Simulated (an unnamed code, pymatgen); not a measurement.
# ScAl2Ru2: diffraction from a script

Aim: the powder lines of ScAl2Ru2, from the structure by a short script. The structure is made up (other elements in a known structure type) and was relaxed with DFT (PBE) in that symmetry; it need not be stable.

Library: pymatgen 2026.9.24; kinematic powder X-ray diffraction, neutral independent atoms without anomalous dispersion, Lorentz-polarisation factor of an unpolarised beam without monochromator.

## Run 1: Cu Kα1 X-rays, λ = 1.54056 Å

run.py:

```python
from pymatgen.analysis.diffraction.xrd import XRDCalculator
from pymatgen.core import Lattice, Structure

s = Structure.from_spacegroup(
    "P-3m1", Lattice.hexagonal(4.37776, 5.1016),
    ["Ru", "Sc", "Al"],
    [[2/3, 1/3, 0.83233],
     [0, 0, 0],
     [2/3, 1/3, 0.34343]], tol=1e-3)
print(s.composition.formula, "|", len(s), "sites | density %.3f g/cm^3" % s.density)
calc = XRDCalculator(wavelength="CuKa1")
pat = calc.get_pattern(s, two_theta_range=(5, 80))
print("2theta      d       I   hkl x multiplicity")
for tt, d, i, hkls in zip(pat.x, pat.d_hkls, pat.y, pat.hkls):
    if i >= 1:
        print("%7.3f %7.4f %7.2f  " % (tt, d, i) + " ".join("(" + " ".join(map(str, h["hkl"])) + ")x%d" % h["multiplicity"] for h in hkls))
```

```console
$ python run.py
```

```text
Sc1 Al2 Ru2 | 5 sites | density 5.904 g/cm^3
2theta      d       I   hkl x multiplicity
 17.368  5.1016   46.12  (0 0 0 1)x2
 23.445  3.7913   35.68  (1 0 -1 0)x6
 29.326  3.0430   74.94  (1 0 -1 1)x12
 35.153  2.5508    3.76  (0 0 0 2)x2
 41.208  2.1889  100.00  (2 -1 -1 0)x6
 42.687  2.1164   97.72  (1 0 -1 2)x12
 45.031  2.0115   22.41  (2 -1 -1 1)x12
 47.951  1.8956    5.22  (2 0 -2 0)x6
 51.379  1.7769   15.35  (2 0 -2 1)x12
 53.868  1.7005    2.00  (0 0 0 3)x2
 55.254  1.6611    6.31  (2 -1 -1 2)x12
 59.530  1.5516   10.19  (1 0 -1 3)x12
 60.831  1.5215   33.23  (2 0 -2 2)x12
 65.033  1.4330    4.25  (3 -1 -2 0)x12
 67.883  1.3796   12.91  (3 -1 -2 1)x24
 70.003  1.3429    5.42  (2 -1 -1 3)x12
 74.965  1.2658    4.97  (2 0 -2 3)x12
 75.109  1.2638   16.07  (3 0 -3 0)x6
 76.130  1.2493   33.77  (3 -1 -2 2)x24
 77.797  1.2267    4.09  (3 0 -3 1)x12
 79.168  1.2088   14.74  (1 0 -1 4)x12
```

It took 2 s on 4 threads of Arm Neoverse N1 (shared host), peak memory 0.17 GiB.

21 lines are printed; the strongest is 110 at 41.21° (d = 2.189 Å).

## Run 2: Cu Kα1 X-rays, λ = 1.54056 Å, another structure (Na3Sc, Fm-3m)

Changes to run.py:

```diff
@@ -5,5 +5,5 @@
-    "P-3m1", Lattice.hexagonal(4.37776, 5.1016),
-    ["Ru", "Sc", "Al"],
-    [[2/3, 1/3, 0.83233],
-     [0, 0, 0],
-     [2/3, 1/3, 0.34343]], tol=1e-3)
+    "Fm-3m", Lattice.cubic(8.02657),
+    ["Sc", "Na", "Na"],
+    [[0, 0, 0],
+     [0.5, 0, 0],
+     [0.25, 0.25, 0.75]], tol=1e-3)
```

```console
$ python run.py
```

```text
Na12 Sc4 | 16 sites | density 1.463 g/cm^3
2theta      d       I   hkl x multiplicity
 19.136  4.6341    7.72  (1 1 1)x8
 22.131  4.0133    3.95  (2 0 0)x6
 31.499  2.8378  100.00  (2 2 0)x12
 37.118  2.4201    3.59  (3 1 1)x24
 38.834  2.3171    1.04  (2 2 2)x8
 45.147  2.0066   17.22  (4 0 0)x6
 49.456  1.8414    1.42  (3 3 1)x24
 50.830  1.7948    1.30  (4 2 0)x24
 56.086  1.6384   33.88  (4 2 2)x24
 59.822  1.5447    1.02  (5 1 1)x24 (3 3 3)x8
 65.758  1.4189    9.83  (4 4 0)x12
 74.738  1.2691   12.71  (6 2 0)x24
```

It took 2.7 s on 4 threads of Arm Neoverse N1, with other jobs on the host, peak memory 0.17 GiB.

12 lines are printed; the strongest is 220 at 31.50° (d = 2.838 Å).

**Reading.** The cell of run 1 is trigonal, P-3m1. In the true structure no condition holds for general hkl: the lattice is primitive. The space group sets no further condition on zones or rows. Absences alone leave P3, P-3, P312, P321, P3m1, P31m, P-31m, P-3m1, P6, P-6, P6/m, P622, P6mm, P-6m2, P-62m and P6/mmm; intensities must choose among them. pymatgen writes hexagonal indices with four numbers and prints one member of each family of equal d, which need not be the member that the centring allows; its multiplicities count absent members too.

[Logs are printed without paths, hosts, clocks, repeated set-up lines and the standing remarks that a program may print on its own settings, such as how far it seeks lower states.]

[A formula made up here can match a known compound.]
